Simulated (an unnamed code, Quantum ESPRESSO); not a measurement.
# STM maps of graphene, 3×3 cell, one C replaced by N, part 3 of 4

What would a tunnelling microscope show on graphene, 3×3 cell, one C replaced by N at either bias?

Quantum ESPRESSO 7.5; plane-wave DFT, PBEsol, GBRV ultrasoft pseudopotentials; geometry and cross-check by the unnamed code with PAW datasets.

So far. Step 4 (Potential by pp.x): The vacuum is flat to 0.1 meV/Å, so its level is well defined. Inside the slab the curve depends on the local part of the pseudopotentials; only the vacuum level has a meaning of its own.

## Step 5: Denser mesh at fixed density

An energy window needs more k-points and empty bands than the ground state, and tightly converged tails in the vacuum.

Input file nscf.in:

```
&control
  prefix = 'nscf'
  outdir = './out'
  pseudo_dir = './pseudo'
  calculation = 'nscf'
/
&system
  ibrav = 0
  nat = 18
  ntyp = 2
  ecutwfc = 40
  ecutrho = 200
  occupations = 'smearing'
  smearing = 'gaussian'
  degauss = 0.01
  nbnd = 53
  nspin = 2
  starting_magnetization(1) = 0.17
/
&electrons
  conv_thr = 1e-09
  mixing_beta = 0.4
  electron_maxstep = 120
  mixing_mode = 'local-TF'
  diago_full_acc = .true.
/
ATOMIC_SPECIES
  N   14.0070  n_pbesol_v1.2.uspp.F.UPF
  C   12.0110  c_pbesol_v1.2.uspp.F.UPF
CELL_PARAMETERS angstrom
  7.40099999999502 0.00000000000000 0.00000000000000
  -3.70049999999751 6.40945401340432 0.00000000000000
  0.00000000000000 0.00000000000000 15.00000000000000
ATOMIC_POSITIONS crystal
  N   0.222222222222 0.111111111111 0.500000000000
  C   0.222576096645 0.443524080754 0.500000000000
  C   0.222576096645 0.779052015892 0.500000000000
  C   0.554281317442 0.110757236688 0.500000000000
  C   0.554281317442 0.443524080754 0.500000000000
  C   0.555555555556 0.777777777778 0.500000000000
  C   0.889809252580 0.110757236688 0.500000000000
  C   0.888888888889 0.444444444444 0.500000000000
  C   0.889809252580 0.779052015892 0.500000000000
  C   0.111620586036 0.221712747297 0.500000000000
  C   0.110588971043 0.555294485521 0.500000000000
  C   0.111620586036 0.889907838739 0.500000000000
  C   0.443425494594 0.221712747297 0.500000000000
  C   0.444520212965 0.555707092597 0.500000000000
  C   0.444520212965 0.888813120368 0.500000000000
  C   0.778038847812 0.222744362290 0.500000000000
  C   0.778038847812 0.555294485521 0.500000000000
  C   0.777626240736 0.888813120368 0.500000000000
K_POINTS automatic
  7 7 1 0 0 0
```

Command:

```
cp -r out/scf.save out/nscf.save
cp out/scf.xml out/nscf.xml
OMP_NUM_THREADS=1 mpirun -n 4 pw.x -nk 1 -in nscf.in > nscf.out
```

The program printed:

```text
[banner, memory and clock lines left out]
Program PWSCF v.7.5 starts
[citation notice left out]

[...]
Message from routine setup:
[...]
bravais-lattice index     =            0
     lattice parameter (alat)  =      13.9859  a.u.
     unit-cell volume          =    4801.7473 (a.u.)^3
     number of atoms/cell      =           18
     number of atomic types    =            2
     number of electrons       =        73.00
     number of Kohn-Sham states=           53
     kinetic-energy cutoff     =      40.0000  Ry
     charge density cutoff     =     200.0000  Ry
     Exchange-correlation= SLA  PW   PSX  PSC
                           (   1   4  10   8   0   0   0)

[...]
PseudoPot. # 1 for N  read from file:
     ./pseudo/n_pbesol_v1.2.uspp.F.UPF
     Pseudo is Ultrasoft + core correction, Zval =  5.0
     Generated by new atomic code, or converted to UPF format
     Using radial grid of  729 points,  4 beta functions with:
                l(1) =   0
                l(2) =   0
                l(3) =   1
                l(4) =   1
     Q(r) pseudized with  8 coefficients,  rinner =    0.900   0.900   0.900

     PseudoPot. # 2 for C  read from file:
     ./pseudo/c_pbesol_v1.2.uspp.F.UPF
     Pseudo is Ultrasoft + core correction, Zval =  4.0
     Generated by new atomic code, or converted to UPF format
     Using radial grid of  721 points,  4 beta functions with:
                l(1) =   0
                l(2) =   0
                l(3) =   1
                l(4) =   1
     Q(r) pseudized with  8 coefficients,  rinner =    1.100   1.100   1.100

     atomic species   valence    mass     pseudopotential
     N                 5.00    14.00700     N ( 1.00)
     C                 4.00    12.01100     C ( 1.00)

     Starting magnetic structure
     atomic species   magnetization
     N               0.170
     C               0.000

     12 Sym. Ops. (no inversion) found ( 8 have fractional translation)

[...]
number of k points=     8  Gaussian smearing, width (Ry)=  0.0100
[...]
Dense  grid:   229543 G-vectors     FFT dimensions: (  72,  72, 128)

     Smooth grid:   164035 G-vectors     FFT dimensions: (  60,  60, 120)

     Generating pointlists ...
     new r_m :   0.0790 (alat units)  1.1052 (a.u.) for type    1
     new r_m :   0.0790 (alat units)  1.1052 (a.u.) for type    2

     The potential is recalculated from file :
     ./out/nscf.save/charge-density

     negative rho (up, down):  5.299E-04 5.299E-04
     Starting wfcs are   72 randomized atomic wfcs

     Band Structure Calculation
     Davidson diagonalization with overlap
     c_bands:  1 eigenvalues not converged
     c_bands:  1 eigenvalues not converged
     c_bands:  1 eigenvalues not converged
     c_bands:  1 eigenvalues not converged
     c_bands:  1 eigenvalues not converged
     c_bands:  1 eigenvalues not converged

     ethr =  1.37E-12,  avg # of iterations = 90.7

     End of band structure calculation

 ------ SPIN UP ------------

          k = 0.0000 0.0000 0.0000 ( 20475 PWs)   bands (ev):

   -23.1388 -20.4438 -19.0393 -19.0393 -18.6316 -18.6316 -18.5671 -15.3794
   -14.7302 -14.7302 -14.3872 -12.9442 -12.9442 -12.0040 -11.8078 -11.8078
   -11.4823 -11.4823 -11.4375  -9.8123  -8.4684  -8.4684  -7.8256  -7.6357
    -7.5510  -7.5510  -7.4664  -6.6054  -6.6054  -6.3646  -6.3646  -6.3053
    -5.0830  -5.0830  -2.5862  -1.8958  -1.8958  -1.8197   1.5323   1.8939
     2.4291   2.6818   2.9635   2.9635   3.0785   3.0785   3.2219   3.7509
     4.6617   4.9400   4.9400   5.0837   5.1192

          k = 0.0000 0.1650 0.0000 ( 20489 PWs)   bands (ev):

   -23.1303 -20.4818 -19.2595 -19.2003 -18.7482 -18.3714 -17.9727 -15.8047
   -15.1713 -14.4635 -14.2631 -13.0925 -12.6756 -12.5428 -12.2038 -12.0712
   -11.0974 -11.0353 -10.4021  -9.7602  -8.6489  -8.5691  -8.0239  -7.8224
    -7.6797  -7.6241  -7.3216  -6.9718  -6.8464  -6.3057  -6.0184  -5.6496
    -5.3001  -5.1939  -3.0462  -2.6268  -1.4566  -1.1109   1.3587   1.6054
     2.1380   2.3495   2.4963   2.7561   3.3665   3.6414   3.8536   4.2004
     4.2772   4.6454   4.6949   4.7349   5.0975

[...]
the Fermi energy is    -0.8818 ev
     (compare with:    -0.8863 eV, computed in scf)

[...]
```

Read from the output:

* Fermi energy: -0.8818 eV

## Step 6: States from -1 to 0 eV

plot_num = 10 sums |ψ|² between emin and emax. In the Tersoff-Hamann picture the current is taken as proportional to this sum, best at low bias; filled states show at negative sample bias.

Input file ildos0.in:

```
&inputpp
  prefix = 'nscf'
  outdir = './out'
  filplot = 'ildos0.dat'
  plot_num = 10
  emin = -1.8818
  emax = -0.8818
/
```

Command:

```
OMP_NUM_THREADS=1 mpirun -n 4 pp.x -in ildos0.in > ildos0.out
```

The program printed:

```text
[banner, memory and clock lines left out]
Program POST-PROC v.7.5 starts

          URL

     ./out/nscf.save/

     IMPORTANT: XC functional enforced from input :
     Exchange-correlation= PBESOL
                           (   1   4  10   8   0   0   0)
     Any further DFT definition will be discarded
     Please, verify this is what you really want

     negative rho (up, down):  5.299E-04 5.299E-04

     Calling punch_plot, plot_num =  10
     Writing data to file  ildos0.dat
     Message from routine chdens:
     namelist plot not found or invalid, exiting
```

Read from the output:

- corrugation, -1 to 0 eV, current set at 2.5 Å: 0.6934 Å
- decay constant κ of the states from -1 to 0 eV (the density falls as exp(−2κz)): 1.706 Å⁻¹

Window -1 to 0 eV. Planar mean of the window's density against height over the top atom:

```
height over the top atom (Å)  planar mean of the window's density (e/Å³)
                        1.50                                      7.4e-4
                        1.70                                      3.7e-4
                        1.90                                      1.8e-4
                        2.10                                      8.9e-5
                        2.30                                      4.3e-5
                        2.50                                      2.1e-5
                        2.70                                      1.0e-5
                        2.90                                      5.1e-6
                        3.10                                      2.6e-6
                        3.30                                      1.3e-6
                        3.50                                      6.3e-7
                        3.70                                      3.2e-7
                        3.90                                      1.6e-7
                        4.10                                      1.2e-7
                        4.30                                      8.7e-8
                        4.50                                      4.9e-8
                        4.70                                      1.5e-8
                        4.90                                     -1.0e-8
```

Density over a1 and a2. Window -1 to 0 eV about the Fermi level; constant height, 2.5 Å over the top atom.

Ten even steps from '0' (0.13 × 1e-5 e/Å³) to '9' (3.95 × 1e-5 e/Å³), each cell a mean:
```
334455554332334567764321124567765433
566788766544456788764322346788765444
789999876655667888754334567888765556
888888877666667776554445567776666677
666677776655555555444444555555566667
434455665443322334444433322334566554
122355655321112345554321111245665432
123466654311113456664321112456765321
235678754322245678764322235678764321
457888754434567888765434457888654323
567777655555677777665555677776543334
455566666666666666666666655554333334
333455666655444455676654433333333333
112356777643333456777543211223333321
123578876532223578876532112345554321
346799875321235689986432234567664322
678998753111246899986544456788765444
789986421001246899877655677887765567
887653100001246788776666666666666677
654310000001234566666554433344566666
322100000001223455665432212234566554
222222222221223456665321112345665533
```
Columns: a1 from 0 to 0.972; rows upwards: a2 from 0 to 0.972.

Tip height over the top atom over a1 and a2. Window -1 to 0 eV about the Fermi level; constant current, set by the mean density at 2.5 Å.

Values in Å, 12 rows by 16 columns, each cell a mean:
```
2.42 2.52 2.56 2.52 2.41 2.40 2.51 2.60 2.56 2.40 2.26 2.41 2.57 2.59 2.51 2.40
2.63 2.67 2.66 2.61 2.54 2.55 2.60 2.61 2.54 2.45 2.48 2.58 2.62 2.59 2.54 2.56
2.56 2.57 2.58 2.57 2.52 2.49 2.48 2.48 2.47 2.47 2.47 2.47 2.49 2.53 2.56 2.57
2.24 2.41 2.54 2.52 2.35 2.17 2.28 2.45 2.51 2.42 2.23 2.19 2.40 2.53 2.52 2.37
2.31 2.54 2.60 2.51 2.29 2.27 2.48 2.59 2.56 2.40 2.23 2.37 2.56 2.59 2.46 2.23
2.52 2.61 2.60 2.53 2.47 2.53 2.60 2.62 2.56 2.48 2.50 2.58 2.62 2.55 2.42 2.39
2.44 2.50 2.54 2.56 2.55 2.53 2.51 2.54 2.56 2.55 2.52 2.48 2.44 2.42 2.40 2.41
2.19 2.43 2.58 2.60 2.48 2.33 2.40 2.55 2.61 2.52 2.29 2.18 2.34 2.45 2.41 2.24
2.43 2.61 2.66 2.55 2.26 2.21 2.50 2.65 2.64 2.49 2.33 2.41 2.56 2.58 2.47 2.32
2.63 2.65 2.55 2.28 2.05 2.31 2.57 2.66 2.63 2.55 2.53 2.58 2.62 2.59 2.54 2.55
2.55 2.41 2.18 2.03 2.04 2.29 2.50 2.58 2.58 2.54 2.48 2.45 2.47 2.52 2.56 2.58
2.24 2.15 2.18 2.19 2.12 2.19 2.39 2.52 2.55 2.44 2.21 2.18 2.41 2.54 2.53 2.43
```
Columns: a1 from 0 to 0.972; rows upwards: a2 from 0 to 0.972.

Density of the states in the window in the ca plane at fractional y = 0.111, with atoms of N and C within 0.2 Å of it.

Values in units of 1e-2 Å⁻³, 11 rows by 16 columns, each cell a mean:
```
0.0 0.0 0.0 0.0 0.0 0.0 0.1 1.3 1.3 0.3 0.0 0.0 0.0 0.0 0.0 0.0
0.0 0.0 0.0 0.0 0.0 0.0 0.1 1.5 1.5 0.3 0.0 0.0 0.0 0.0 0.0 0.0
0.0 0.0 0.0 0.0 0.0 0.0 0.1 0.4 0.3 0.2 0.0 0.0 0.0 0.0 0.0 0.0
0.0 0.0 0.0 0.0 0.0 0.0 0.1 0.4 0.4 0.2 0.0 0.0 0.0 0.0 0.0 0.0
0.0 0.0 0.0 0.0 0.0 0.0 0.2 1.8 1.9 0.3 0.0 0.0 0.0 0.0 0.0 0.0
0.0 0.0 0.0 0.0 0.0 0.0 0.1 1.0 0.9 0.3 0.0 0.0 0.0 0.0 0.0 0.0
0.0 0.0 0.0 0.0 0.0 0.0 0.1 0.4 0.3 0.1 0.0 0.0 0.0 0.0 0.0 0.0
0.0 0.0 0.0 0.0 0.0 0.0 0.1 0.8 0.7 0.1 0.0 0.0 0.0 0.0 0.0 0.0
0.0 0.0 0.0 0.0 0.0 0.0 0.1 3.1 3.7 0.2 0.0 0.0 0.0 0.0 0.0 0.0
0.0 0.0 0.0 0.0 0.0 0.0 0.1 0.5 0.4 0.1 0.0 0.0 0.0 0.0 0.0 0.0
0.0 0.0 0.0 0.0 0.0 0.0 0.1 0.4 0.3 0.2 0.0 0.0 0.0 0.0 0.0 0.0
```
Columns run along c (15.0 Å), rows up along a (7.4 Å). Atoms in or near the plane, at fractional coordinates: N at (0.50, 0.22), C at (0.50, 0.55), C at (0.50, 0.89).

Shared out to the nearest atoms, the density of the states in the window (by size) has 95 % on C; its largest share on one atom is 7 % (C18), and it takes 14 of the 18 atoms to pass 80 %.

## Step 7: States from 0 to 1 eV

Input file ildos1.in:

```
&inputpp
  prefix = 'nscf'
  outdir = './out'
  filplot = 'ildos1.dat'
  plot_num = 10
  emin = -0.8818
  emax = 0.1182
/
```

Command:

```
OMP_NUM_THREADS=1 mpirun -n 4 pp.x -in ildos1.in > ildos1.out
```

Read from the output:

| Property | Result |
| --- | --- |
| corrugation, 0 to 1 eV, current set at 2.5 Å | 0.7101 Å |
| decay constant κ of the states from 0 to 1 eV (the density falls as exp(−2κz)) | 1.573 Å⁻¹ |

Window 0 to 1 eV. Table of planar mean of the window's density by height over the top atom:

```
height over the top atom (Å)  planar mean of the window's density (e/Å³)
                        1.50                                     0.00402
                        1.70                                     0.00212
                        1.90                                     0.00111
                        2.10                                      5.8e-4
                        2.30                                      3.0e-4
                        2.50                                      1.6e-4
                        2.70                                      8.2e-5
                        2.90                                      4.3e-5
                        3.10                                      2.3e-5
                        3.30                                      1.2e-5
                        3.50                                      6.3e-6
                        3.70                                      3.4e-6
                        3.90                                      1.9e-6
                        4.10                                      1.2e-6
                        4.30                                      7.7e-7
                        4.50                                      4.4e-7
                        4.70                                      2.0e-7
                        4.90                                      2.7e-8
```

Density over a1 and a2. Window 0 to 1 eV about the Fermi level; constant height, 2.5 Å over the top atom.

Ten even steps from '0' (0.11 × 1e-4 e/Å³) to '9' (2.54 × 1e-4 e/Å³), each cell a mean:
```
666655566666554455667777777665544556
677788777665544556666766777665544556
789999876554455666666556666665544456
899998765444556666554445566665544567
899987655455667765444445677665545567
888876555566777765444456777765555567
776655555667777765555677777665555566
665555556677777766666777777655555566
544444556677777666667777766554444555
444445555666666666666666655544444444
444444555555555555555555554444444444
444555555444444444444555554444444444
555555555544555544555555555444444444
566777666555555556667776655544444445
678888877666666777888887655444444556
789999876655566789999887654444444566
899998764434456799998876554444445567
899876432112356899887655554554555567
787753210001356787765555555555555567
776532000012466766554555666665544556
666431101134566654445566777665544456
665532223456665544456677777765544556
```
Columns: a1 from 0 to 0.972; rows upwards: a2 from 0 to 0.972.

Tip height over the top atom over a1 and a2. Window 0 to 1 eV about the Fermi level; constant current, set by the mean density at 2.5 Å.

Ten even steps from '_' (1.97 Å) to '@' (2.66 Å), each cell a mean:
```
%%%%%%############%%%%######****######%%%%%%%%%%%%%%%%%%######****######
%%%%%%%%%%%%%%%%%%%%######**########%%%%%%%%%%%%%%%%%%%%%%######**######
%%@@@@@@@@@@@@%%%%####****######%%%%%%%%##########%%%%%%%%####******##%%
@@@@@@@@@@@@%%%%####****####%%%%%%%%####******####%%%%%%######****####%%
@@@@@@@@@@%%%%############%%%%%%%%####********##%%%%%%%%######**######%%
@@@@@@%%%%############%%%%%%%%%%####********##%%%%%%%%%%############%%%%
%%%%%%%%############%%%%%%%%%%%%############%%%%%%%%%%%%############%%%%
##################%%%%%%%%%%%%%%%%%%##%%%%%%%%%%%%%%%%########**########
##********########%%%%%%%%%%%%%%%%%%%%%%%%%%%%%%%%%%######********######
**********####################%%%%######################****************
**********##########################################********************
********############********************############********************
**##################****########****##################******************
####%%%%%%%%%%%%####################%%%%%%%%%%%%%%####****************##
%%%%@@@@@@@@@@%%%%%%%%##%%%%%%%%%%%%@@@@@@@@@@%%%%####**************####
%%@@@@@@@@@@@@%%%%##########%%%%@@@@@@@@@@@@@@%%####**************####%%
@@@@@@@@@@@@%%##****++++**##%%@@@@@@@@@@@@%%%%######************####%%%%
@@@@@@@@%%##**++--::::--++**%%@@@@@@@@@@%%%%########################%%%%
%%@@%%%%##**--..____..--++##%%%%@@%%%%%%##############################%%
%%%%%%##++--..______::==**##%%%%%%################%%%%##########**####%%
%%####**++--......--==**####%%####******######%%%%%%%%%%######******####
%%####**++======++**####%%######******####%%%%%%%%%%%%%%######****######
```
Columns: a1 from 0 to 0.972; rows upwards: a2 from 0 to 0.972.

## Step 8: Image for the window -0.4 to 0.4 eV

Input file ildos2.in:

```
&inputpp
  prefix = 'nscf'
  outdir = './out'
  filplot = 'ildos2.dat'
  plot_num = 10
  emin = -1.2818
  emax = -0.4818
/
```

Command:

```
OMP_NUM_THREADS=1 mpirun -n 4 pp.x -in ildos2.in > ildos2.out
```

Read from the output:

```
corrugation, -0.4 to 0.4 eV, current set at 2.5 Å                                   : 0.8940 Å
decay constant κ of the states from -0.4 to 0.4 eV (the density falls as exp(−2κz)) : 1.533 Å⁻¹
```

Window -0.4 to 0.4 eV. Planar mean of the window's density against height over the top atom:

```
height over the top atom (Å)  planar mean of the window's density (e/Å³)
                        1.50                                     0.00224
                        1.70                                     0.00116
                        1.90                                      5.9e-4
                        2.10                                      3.1e-4
                        2.30                                      1.6e-4
                        2.50                                      8.1e-5
                        2.70                                      4.2e-5
                        2.90                                      2.2e-5
                        3.10                                      1.2e-5
                        3.30                                      6.4e-6
                        3.50                                      3.4e-6
                        3.70                                      1.9e-6
                        3.90                                      1.1e-6
                        4.10                                      7.2e-7
                        4.30                                      5.0e-7
                        4.50                                      2.8e-7
                        4.70                                      1.2e-7
                        4.90                                      6.7e-9
```

Tip height over the top atom over a1 and a2. Window -0.4 to 0.4 eV about the Fermi level; constant current, set by the mean density at 2.5 Å.

Values in Å, 12 rows by 16 columns, each cell a mean:
```
2.36 2.50 2.53 2.48 2.32 2.24 2.40 2.55 2.60 2.54 2.50 2.56 2.60 2.54 2.38 2.24
2.68 2.76 2.74 2.60 2.38 2.41 2.58 2.65 2.57 2.44 2.49 2.63 2.64 2.51 2.37 2.47
2.78 2.79 2.69 2.50 2.38 2.48 2.57 2.52 2.34 2.31 2.48 2.58 2.51 2.40 2.46 2.65
2.68 2.64 2.52 2.38 2.35 2.44 2.50 2.49 2.47 2.48 2.48 2.43 2.35 2.39 2.53 2.64
2.47 2.47 2.42 2.35 2.34 2.46 2.58 2.64 2.62 2.53 2.40 2.34 2.38 2.44 2.46 2.46
2.37 2.43 2.42 2.36 2.36 2.47 2.58 2.60 2.50 2.39 2.36 2.40 2.43 2.38 2.30 2.28
2.40 2.50 2.53 2.47 2.37 2.36 2.39 2.38 2.41 2.48 2.52 2.49 2.37 2.26 2.21 2.27
2.59 2.70 2.70 2.59 2.36 2.19 2.27 2.48 2.65 2.71 2.66 2.52 2.35 2.29 2.30 2.41
2.76 2.80 2.74 2.54 2.17 2.14 2.47 2.70 2.80 2.77 2.65 2.51 2.42 2.42 2.47 2.62
2.75 2.71 2.51 2.14 1.98 2.16 2.55 2.73 2.74 2.65 2.52 2.43 2.42 2.43 2.53 2.67
2.52 2.34 2.06 2.03 2.01 2.14 2.46 2.54 2.50 2.42 2.36 2.34 2.34 2.37 2.44 2.52
2.17 2.05 2.05 2.06 2.02 2.11 2.25 2.35 2.41 2.43 2.40 2.40 2.43 2.41 2.35 2.27
```
Columns: a1 from 0 to 0.972; rows upwards: a2 from 0 to 0.972.

(Continued in part 4 of 4.)

[Logs are printed without paths, hosts, clocks, repeated set-up lines and the standing remarks that a program may print on its own settings, such as how far it seeks lower states.]

[Hosts, paths, dates, database ids (printed as entryN), source tags and the programs' standing remarks are cut or masked in the printed files.]

[Maps of the electrostatic potential energy from the unnamed code leave out the sawtooth potential of an applied field or a dipole correction, so their vacuum need not be flat; planar profiles and work functions include it.]
